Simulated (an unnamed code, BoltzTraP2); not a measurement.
# MgPbS2 (invented, started as CuAu-ordered zincblende): deformation potentials from strained cells

Wanted: volume and shear deformation potentials of MgPbS2 (invented, started as CuAu-ordered zincblende), with elastic constants from the same runs. The cell was relaxed beforehand at this level; its volume lies 16.9 % over that of the starting entry.

Main program and level: unnamed code; DFT LDA, scalar-relativistic, plane waves, PAW.

### 1. Set-up

Symmetry: P-4m2, No. 115, tetragonal system. The conventional cell has a = 4.183 Å, b = 4.183 Å, c = 6.238 Å, α = 90.00°, β = 90.00°, γ = 90.00°. Nearest to Mg lie 4 S at 2.45 Å. Nearest to Pb lie 4 S at 2.79 Å. S has 2 Mg at 2.45 Å and 2 Pb at 2.79 Å nearest. Farther neighbours and most contacts between anions are not listed.

Structure file:

```cif
data_structure
_symmetry_space_group_name_H-M 'P-4m2'
_symmetry_Int_Tables_number 115
_cell_length_a 4.1829
_cell_length_b 4.1829
_cell_length_c 6.2379
_cell_angle_alpha 90.000
_cell_angle_beta 90.000
_cell_angle_gamma 90.000
_cell_volume 109.15
loop_
_atom_site_label
_atom_site_type_symbol
_atom_site_symmetry_multiplicity
_atom_site_Wyckoff_symbol
_atom_site_fract_x
_atom_site_fract_y
_atom_site_fract_z
_atom_site_occupancy
Mg1 Mg 1 a 0.00000 0.00000 0.00000 1
Pb1 Pb 1 c 0.50000 0.50000 0.50000 1
S1 S 2 g 0.00000 0.50000 0.20391 1
```

### 2. Tight relaxation

The runs that follow take small differences, which need a base closer to rest than an ordinary relaxation gives.

File input.yaml:

```yaml
crystal:
  lattice:
    - [4.1829433698, 0.0, 0.0]
    - [0.0, 4.1829433698, 0.0]
    - [0.0, 0.0, 6.2379455832]
  atoms:
    - { symbol: Mg, position: [0.0, 0.0, 0.0] }
    - { symbol: Pb, position: [0.5, 0.5, 0.5] }
    - { symbol: S, position: [0.0, 0.5, 0.2039100649] }
    - { symbol: S, position: [0.5, 0.0, 0.7960899351] }
kpoints:
  mp_grid: { grid: [6, 6, 6] }
hamiltonian:
  xc: lda
scf:
  occupations: { method: fixed }
output:
  forces: true
  stress: true
  eigenvalues: true
relax:
  adjacent_minimum: "off"
  f_tol: 0.001
  max_steps: 60
  cell: { stress_tol: 0.01 }
```

The run is started by

```bash
$ dft run input.yaml --threads 2 --pin off --max-ram 5120MiB --backend cpu --events-out ev --progress --plain --runs-dir out
```

Numbers of over 12 decimals in the logs are rounded to 6 here.

Log:

```text
Engine: dft, x86_64-unknown-linux-gnu
Pseudopotentials: kind: paw
Pseudopotential: Mg, paw, valence charge 10, recommended cutoff 420 eV (normal), Mg.paw
Pseudopotential: Pb, paw, valence charge 14, recommended cutoff 420 eV (normal), Pb.paw
Pseudopotential: S, paw, valence charge 6, recommended cutoff 420 eV (normal), S.paw
Functional definition: SPW92
  exchange = slater_x
  correlation = pw_c
[...]
F+E_penalty+E_count = -15246.14396512 eV   max|allowed force component| = 6.276e-4 eV/Å   (the final SCF, on the basis selected at the relaxed cell)
  cell:  # Å, volume = 109.1514 Å³
    - [4.182963, 0, 0]
    - [0, 4.182963, 0.0]
    - [0, 0.0, 6.238228]
  atoms:
    - { symbol: Mg, position: [0, 0, 0] }
    - { symbol: Pb, position: [0.5, 0.5, 0.5] }
    - { symbol: S, position: [0, 0.5, 0.203868] }
    - { symbol: S, position: [0.5, 0, 0.796132] }
[key lines of the parts left out:]
SCF converged after 5 iterations
Free energy (F): -15246.143965 eV
Fermi energy:    5.372952 eV
P = ⅓ Tr σ = -0.0046 GPa (-0.046 kbar)
```

Elapsed: 9.9 s, on 2 threads of Intel Xeon Platinum 8488C (Sapphire Rapids), shared host; peak memory 0.45 GiB; 19 s of CPU time.

Little changed from the start: no atom moved by 0.005 Å and no cell edge by 0.1 %.

Numbers from this step:

- free energy: -15246.1440 eV
- pressure: -0.004649 GPa
- energy per atom: -3811.5360 eV
- volume per atom: 27.29 Å³
- VBM k: -0.5, -0.5, -0.5
- CBM k: -0.5, -0.5, 0
- gap on the ground-state mesh: 0.7370 eV
- direct gap on the ground-state mesh: 1.702 eV

### 3. Curvature at the band edges

Central differences along 13 directions give the curvature at each extremum. Two step lengths are used, which the caption names.

File input.yaml:

```yaml
crystal:
  lattice:
    - [4.1829625869, 0.0, 0.0]
    - [0.0, 4.1829625869, 0.0]
    - [0.0, 0.0, 6.2382284635]
  atoms:
    - { symbol: Mg, position: [0.0, 0.0, 0.0] }
    - { symbol: Pb, position: [0.5, 0.5, 0.5] }
    - { symbol: S, position: [0.0, 0.5, 0.2038676581] }
    - { symbol: S, position: [0.5, 0.0, 0.7961323419] }
kpoints:
  mp_grid: { grid: [6, 6, 6] }
hamiltonian:
  xc: lda
scf:
  occupations: { method: gaussian, width: 0.01 }
  n_extra_bands: 10
output:
  eigenvalues: true
  eigenstates:
    kpoints:
      - [-0.5, -0.5, 0.0]
      - [-0.494674087, -0.5, 0.0]
      - [-0.5, -0.494674087, 0.0]
      - [-0.5, -0.5, 0.007942759]
      - [-0.496234011, -0.496234011, 0.0]
      - [-0.496234011, -0.503765989, 0.0]
      - [-0.496234011, -0.5, 0.005616379]
      - [-0.496234011, -0.5, -0.005616379]
      [... 257 more points cut here ...]
checkpoint:
  read: start.run
  write: ck
  compress: false
  write_wavefunctions: false
  write_every: 100000
```

Log:

```text
[...]
Crystal: 4 atoms, lattice volume = 109.151 Å³
Basis set: ecut = 420 eV, 2125 PW (Γ)
Bands: 28, of which v1, the nominal top of the filled ones, is band 18 counted from 1 (17 counted from 0)
Symmetry: 8 space group operations
[...]
k-points: 40 of 216 (time reversal used)
[...]
--- Band table (eV; the first three rows and the last of 40) ---
  k-point 0: bands = [... 14 lower, 3.0119, 3.3000, 3.6661, 3.6661, 7.0294, 7.9067, 8.5200, 8.5200, ... 6 higher]
  k-point 1: bands = [... 14 lower, 2.5090, 3.5591, 3.5591, 3.8795, 7.0076, 7.9961, 8.6399, 8.6399, ... 6 higher]
  k-point 2: bands = [... 14 lower, 2.6241, 3.3008, 3.3008, 4.5509, 6.8156, 8.2343, 8.8933, 8.8933, ... 6 higher]
  k-point 39: bands = [... 14 lower, 1.8785, 1.8785, 2.2213, 5.3730, 7.6081, 7.6081, 9.6808, 9.7435, ... 6 higher]
[key lines of the parts left out:]
SCF converged after 3 iterations
Free energy (F): -15246.143965 eV
Fermi energy:    5.741402 eV
```

Run time: 19 s. Hardware: 2 threads; peak memory 0.68 GiB; 38 s of CPU time.

This step gave:

| Quantity | Value |
| --- | --- |
| gap | 0.737 eV |
| least direct gap at the extrema | 1.702 eV |

Principal masses from central differences at 0.008 and 0.03 1/Å; none where several bands meet, where no mass tensor could be fitted or where the gap at the point is too small for a parabola. Band extrema:

| band | point | k1 | k2 | k3 | valleys in the zone | degeneracy | E - E_VBM (eV) | direct gap there (eV) | m1 (m_e) | m2 (m_e) | m3 (m_e) | DOS mass of one valley (m_e) | conductivity mass (m_e) | non-parabolicity (1/eV) |
| --- | --- | --- | --- | --- | --- | --- | --- | --- | --- | --- | --- | --- | --- | --- |
| conduction | M | -0.5 | -0.5 | 0 | 1 | 2 | 0.737 | 2.152 | - | - | - | - | - | - |
| conduction | Z | 0 | 0 | -0.5 | 1 | 1 | 1.23 | 1.702 | 0.28 | 0.28 | 0.359 | 0.305 | 0.303 | - |
| conduction | R | 0 | -0.5 | -0.5 | 2 | 1 | 1.359 | 3.115 | 0.49 | 0.615 | 0.629 | 0.574 | 0.571 | - |
| valence | A | -0.5 | -0.5 | -0.5 | 1 | 1 | 0 | 2.235 | 0.276 | 0.883 | 0.883 | 0.599 | 0.51 | - |
| valence | X | 0 | -0.5 | 0 | 2 | 1 | -0.2282 | 2.321 | 0.308 | 1.13 | 16.4 | 1.79 | 0.715 | - |

The refined gap is 0.737 eV, within a few meV of the value on the ground-state mesh. Spin–orbit coupling is left out, and with these heavy atoms it can move the edges and change the masses.

### 4. Strained cell: uniform, +0.5 %

Uniform scaling of the cell gives the volume potentials and the stiffness against it.

The cell differs from the one that the last finished run ended in (a 4.183 → 4.204 Å, b 4.183 → 4.204 Å, c 6.238 → 6.269 Å).

File input.yaml:

```yaml
crystal:
  lattice:
    - [4.2038773999, 0.0, 0.0]
    - [0.0, 4.2038773999, 0.0]
    - [0.0, 0.0, 6.2694196058]
  atoms:
    - { symbol: Mg, position: [0.0, 0.0, 0.0] }
    - { symbol: Pb, position: [0.5, 0.5, 0.5] }
    - { symbol: S, position: [0.0, 0.5, 0.2038676581] }
    - { symbol: S, position: [0.5, 0.0, 0.7961323419] }
kpoints:
  mp_grid: { grid: [6, 6, 4] }
hamiltonian:
  xc: lda
scf:
  occupations: { method: gaussian, width: 0.01 }
  n_extra_bands: 8
output:
  forces: true
  stress: true
  eigenvalues: true
  eigenstates:
    kpoints:
      - [0.5, 0.5, 0.0]
      - [0.0, 0.0, 0.5]
      - [0.0, 0.5, 0.5]
      - [0.5, 0.0, 0.5]
      - [0.5, 0.5, 0.5]
  write_potential: true
  volumetric_format: npy
relax:
  adjacent_minimum: "off"
  f_tol: 0.002
  max_steps: 30
```

Log:

```text
[...]
k-point 29: bands = [... 14 lower, 1.7773, 1.7773, 2.1114, 5.1920, 7.4405, 7.4405, 9.5114, 9.5809, ... 4 higher]
--- Relaxed structure (3 steps of the walk, 3 accepted, 0 SCFs on fresh bases) ---
  F+E_penalty+E_count = -15246.13975316 eV   max|allowed force component| = 1.296e-5 eV/Å
  atoms:
    - { symbol: Mg, position: [0, 0.0, 0] }
    - { symbol: Pb, position: [0.5, 0.5, 0.5] }
    - { symbol: S, position: [0, 0.5, 0.204337] }
    - { symbol: S, position: [0.5, 0.0, 0.795663] }
[key lines of the parts left out:]
SCF converged after 3 iterations
Free energy (F): -15246.139753 eV
Fermi energy:    5.584763 eV
P = ⅓ Tr σ = -0.7249 GPa (-7.249 kbar)
```

Elapsed: 7.4 s, on 2 threads; peak memory 0.44 GiB; 14 s of CPU time.

No atom moved by 0.005 Å in the relaxation.

From the run's Fermi level; bands 1 to 18 are filled. Levels at the listed points:

| k1 | k2 | k3 | band 16 (eV) | band 17 (eV) | band 18 (eV) | band 19 (eV) | band 20 (eV) | band 21 (eV) |
| --- | --- | --- | --- | --- | --- | --- | --- | --- |
| 0.5 | 0.5 | 0 | -3.527 | -3.228 | -1.764 | 0.3929 | 0.3929 | 3.325 |
| 0 | 0 | 0.5 | -2.619 | -2.619 | -0.8585 | 0.8464 | 2.663 | 3.166 |
| 0 | 0.5 | 0.5 | -2.647 | -2.393 | -2.116 | 0.9826 | 2.796 | 3.311 |
| 0.5 | 0 | 0.5 | -2.647 | -2.393 | -2.116 | 0.9826 | 2.796 | 3.311 |
| 0.5 | 0.5 | 0.5 | -3.807 | -3.473 | -0.3928 | 1.856 | 1.856 | 3.927 |

The pressure is -0.72 GPa.

### 5. Strained cell: uniform, -0.5 %

The opposite sign, so that central differences cancel the even orders.

The cell differs from the one that the last finished run ended in (a 4.204 → 4.162 Å, b 4.204 → 4.162 Å, c 6.269 → 6.207 Å).

Edit input.yaml of step 4 so:

```diff
@@ -2,5 +2,5 @@
   lattice:
-    - [4.2038773999, 0.0, 0.0]
-    - [0.0, 4.2038773999, 0.0]
-    - [0.0, 0.0, 6.2694196058]
+    - [4.162047774, 0.0, 0.0]
+    - [0.0, 4.162047774, 0.0]
+    - [0.0, 0.0, 6.2070373212]
   atoms:
```

Log:

```text
[...]
Crystal: 4 atoms, lattice volume = 107.522 Å³
Basis set: ecut = 420 eV, 2109 PW (Γ)
Bands: 26, of which v1, the nominal top of the filled ones, is band 18 counted from 1 (17 counted from 0)
Symmetry: 8 space group operations
[...]
k-points: 30 of 144 (time reversal used)
[...]
k-point 29: bands = [... 14 lower, 1.9823, 1.9823, 2.3342, 5.5593, 7.7796, 7.7796, 9.8533, 9.9088, ... 4 higher]
--- Relaxed structure (3 steps of the walk, 3 accepted, 0 SCFs on fresh bases) ---
  F+E_penalty+E_count = -15246.13963619 eV   max|allowed force component| = 1.976e-5 eV/Å
  atoms:
    - { symbol: Mg, position: [0, 0.0, 0] }
    - { symbol: Pb, position: [0.5, 0.5, 0.500000] }
    - { symbol: S, position: [0, 0.5, 0.203439] }
    - { symbol: S, position: [0.5, 0.0, 0.796561] }
[key lines of the parts left out:]
SCF converged after 3 iterations
Free energy (F): -15246.139636 eV
Fermi energy:    5.902176 eV
P = ⅓ Tr σ = 0.7746 GPa (7.746 kbar)
```

The job ended after 7.3 s (2 threads; peak memory 0.44 GiB; 14 s of CPU time).

No atom moved by 0.005 Å in the relaxation.

From the run's Fermi level; bands 1 to 18 are filled. Levels at the listed points:

| k1 | k2 | k3 | band 16 (eV) | band 17 (eV) | band 18 (eV) | band 19 (eV) | band 20 (eV) | band 21 (eV) |
| --- | --- | --- | --- | --- | --- | --- | --- | --- |
| 0.5 | 0.5 | 0 | -3.621 | -3.314 | -1.804 | 0.343 | 0.343 | 3.307 |
| 0 | 0 | 0.5 | -2.683 | -2.683 | -0.8221 | 0.8762 | 2.651 | 3.206 |
| 0 | 0.5 | 0.5 | -2.714 | -2.447 | -2.131 | 0.9985 | 2.834 | 3.375 |
| 0.5 | 0 | 0.5 | -2.714 | -2.447 | -2.131 | 0.9985 | 2.834 | 3.375 |
| 0.5 | 0.5 | 0.5 | -3.92 | -3.568 | -0.3429 | 1.877 | 1.877 | 3.951 |

The pressure is 0.77 GPa.

### 6. Strained cell: along x, +0.5 %

A stretch along x gives the potentials and stresses for that axis.

The cell differs from the one that the last finished run ended in (a 4.162 → 4.204 Å, b 4.162 → 4.183 Å, c 6.207 → 6.238 Å).

Edit input.yaml of step 5 so:

```diff
@@ -2,5 +2,5 @@
   lattice:
-    - [4.162047774, 0.0, 0.0]
-    - [0.0, 4.162047774, 0.0]
-    - [0.0, 0.0, 6.2070373212]
+    - [4.2038773999, 0.0, 0.0]
+    - [0.0, 4.1829625869, 0.0]
+    - [0.0, 0.0, 6.2382284635]
   atoms:
```

Log:

```text
[...]
Crystal: 4 atoms, lattice volume = 109.697 Å³
Basis set: ecut = 420 eV, 2135 PW (Γ)
Bands: 26, of which v1, the nominal top of the filled ones, is band 18 counted from 1 (17 counted from 0)
Symmetry: 4 space group operations
[...]
k-points: 48 of 144 (time reversal used)
[...]
k-point 47: bands = [... 14 lower, 1.8418, 1.8483, 2.1861, 5.3205, 7.5497, 7.5761, 9.6374, 9.6932, ... 4 higher]
--- Relaxed structure (4 steps of the walk, 4 accepted, 0 SCFs on fresh bases) ---
  F+E_penalty+E_count = -15246.14300299 eV   max|allowed force component| = 4.664e-5 eV/Å
  atoms:
    - { symbol: Mg, position: [0.0, 0.0, -0.000355464] }
    - { symbol: Pb, position: [0.5, 0.5, 0.499577] }
    - { symbol: S, position: [0.0, 0.5, 0.204306] }
    - { symbol: S, position: [0.5, 0.0, 0.796472] }
[key lines of the parts left out:]
SCF converged after 5 iterations
Free energy (F): -15246.143003 eV
Fermi energy:    5.689722 eV
P = ⅓ Tr σ = -0.2394 GPa (-2.394 kbar)
```

Run time: 15 s. Hardware: 2 threads; peak memory 0.47 GiB.

Hardly anything moved in the relaxation; the energy changed by under 0.2 meV an atom.

From the run's Fermi level; bands 1 to 18 are filled. Levels at the listed points:

| k1 | k2 | k3 | band 16 (eV) | band 17 (eV) | band 18 (eV) | band 19 (eV) | band 20 (eV) | band 21 (eV) |
| --- | --- | --- | --- | --- | --- | --- | --- | --- |
| 0.5 | 0.5 | 0 | -3.554 | -3.254 | -1.774 | 0.3692 | 0.3875 | 3.324 |
| 0 | 0 | 0.5 | -2.662 | -2.63 | -0.8485 | 0.8536 | 2.659 | 3.172 |
| 0 | 0.5 | 0.5 | -2.688 | -2.429 | -2.127 | 0.9928 | 2.787 | 3.326 |
| 0.5 | 0 | 0.5 | -2.664 | -2.406 | -2.112 | 1.004 | 2.816 | 3.336 |
| 0.5 | 0.5 | 0.5 | -3.841 | -3.504 | -0.3692 | 1.86 | 1.886 | 3.948 |

### 7. Strained cell: along x, -0.5 %

The same strain reversed: the difference of the two runs gives the linear term.

The cell differs from the one that the last finished run ended in (a 4.204 → 4.162 Å).

Edit input.yaml of step 6 so:

```diff
@@ -2,3 +2,3 @@
   lattice:
-    - [4.2038773999, 0.0, 0.0]
+    - [4.162047774, 0.0, 0.0]
     - [0.0, 4.1829625869, 0.0]
```

Log:

```text
[...]
Crystal: 4 atoms, lattice volume = 108.606 Å³
Basis set: ecut = 420 eV, 2117 PW (Γ)
Bands: 26, of which v1, the nominal top of the filled ones, is band 18 counted from 1 (17 counted from 0)
Symmetry: 4 space group operations
[...]
k-points: 48 of 144 (time reversal used)
[...]
k-point 47: bands = [... 14 lower, 1.9097, 1.9160, 2.2574, 5.4268, 7.6407, 7.6682, 9.7254, 9.7767, ... 4 higher]
--- Relaxed structure (5 steps of the walk, 4 accepted, 0 SCFs on fresh bases) ---
  F+E_penalty+E_count = -15246.14299969 eV   max|allowed force component| = 5.099e-5 eV/Å
  atoms:
    - { symbol: Mg, position: [0.0, 0.0, 0.000374509] }
    - { symbol: Pb, position: [0.5, 0.5, 0.500429] }
    - { symbol: S, position: [0.0, 0.5, 0.203459] }
    - { symbol: S, position: [0.5, 0.0, 0.795738] }
[key lines of the parts left out:]
SCF converged after 2 iterations
Free energy (F): -15246.143000 eV
Fermi energy:    5.785054 eV
P = ⅓ Tr σ = 0.2438 GPa (2.438 kbar)
```

It took 18 s on 2 threads; peak memory 0.47 GiB.

Hardly anything moved in the relaxation; the energy changed by under 0.2 meV an atom.

From the run's Fermi level; bands 1 to 18 are filled. Levels at the listed points:

| k1 | k2 | k3 | band 16 (eV) | band 17 (eV) | band 18 (eV) | band 19 (eV) | band 20 (eV) | band 21 (eV) |
| --- | --- | --- | --- | --- | --- | --- | --- | --- |
| 0.5 | 0.5 | 0 | -3.581 | -3.279 | -1.783 | 0.3582 | 0.3771 | 3.318 |
| 0 | 0 | 0.5 | -2.663 | -2.629 | -0.8239 | 0.8791 | 2.663 | 3.213 |
| 0 | 0.5 | 0.5 | -2.663 | -2.401 | -2.111 | 0.9979 | 2.853 | 3.37 |
| 0.5 | 0 | 0.5 | -2.688 | -2.425 | -2.126 | 0.9865 | 2.824 | 3.359 |
| 0.5 | 0.5 | 0.5 | -3.869 | -3.528 | -0.3582 | 1.856 | 1.883 | 3.94 |

### 8. Strained cell: along z, +0.5 %

A stretch along z gives the potentials and stresses for that axis.

The cell differs from the one that the last finished run ended in (a 4.162 → 4.183 Å, c 6.238 → 6.269 Å).

Edit input.yaml of step 7 so:

```diff
@@ -2,5 +2,5 @@
   lattice:
-    - [4.162047774, 0.0, 0.0]
+    - [4.1829625869, 0.0, 0.0]
     - [0.0, 4.1829625869, 0.0]
-    - [0.0, 0.0, 6.2382284635]
+    - [0.0, 0.0, 6.2694196058]
   atoms:
```

Log:

```text
[...]
Crystal: 4 atoms, lattice volume = 109.697 Å³
Basis set: ecut = 420 eV, 2133 PW (Γ)
Bands: 26, of which v1, the nominal top of the filled ones, is band 18 counted from 1 (17 counted from 0)
Symmetry: 8 space group operations
[...]
k-points: 30 of 144 (time reversal used)
[...]
k-point 29: bands = [... 14 lower, 1.8442, 1.8442, 2.1818, 5.2966, 7.5308, 7.5308, 9.5988, 9.6639, ... 4 higher]
--- Relaxed structure (3 steps of the walk, 3 accepted, 0 SCFs on fresh bases) ---
  F+E_penalty+E_count = -15246.14298401 eV   max|allowed force component| = 1.130e-5 eV/Å
  atoms:
    - { symbol: Mg, position: [0, 0, 0] }
    - { symbol: Pb, position: [0.500000, 0.500000, 0.500000] }
    - { symbol: S, position: [0, 0.500000, 0.204275] }
    - { symbol: S, position: [0.500000, 0, 0.795725] }
[key lines of the parts left out:]
SCF converged after 3 iterations
Free energy (F): -15246.142984 eV
Fermi energy:    5.678903 eV
P = ⅓ Tr σ = -0.2636 GPa (-2.636 kbar)
```

Elapsed: 8 s, on 2 threads; peak memory 0.44 GiB; 15 s of CPU time.

From the run's Fermi level; bands 1 to 18 are filled. Levels at the listed points:

| k1 | k2 | k3 | band 16 (eV) | band 17 (eV) | band 18 (eV) | band 19 (eV) | band 20 (eV) | band 21 (eV) |
| --- | --- | --- | --- | --- | --- | --- | --- | --- |
| 0.5 | 0.5 | 0 | -3.554 | -3.253 | -1.772 | 0.3824 | 0.3824 | 3.319 |
| 0 | 0 | 0.5 | -2.619 | -2.619 | -0.8346 | 0.8718 | 2.667 | 3.208 |
| 0 | 0.5 | 0.5 | -2.647 | -2.388 | -2.115 | 0.9765 | 2.833 | 3.344 |
| 0.5 | 0 | 0.5 | -2.647 | -2.388 | -2.115 | 0.9765 | 2.833 | 3.344 |
| 0.5 | 0.5 | 0.5 | -3.835 | -3.497 | -0.3823 | 1.852 | 1.852 | 3.92 |

[end of part 1 of 2]

[Launcher and loader lines and one remark on files are left out of these logs.]

[Logs are printed without paths, hosts, clocks, repeated set-up lines and the standing remarks that a program may print on its own settings, such as how far it seeks lower states.]

[Hosts, paths, dates, database ids (printed as entryN), source tags and the programs' standing remarks are cut or masked in the printed files.]
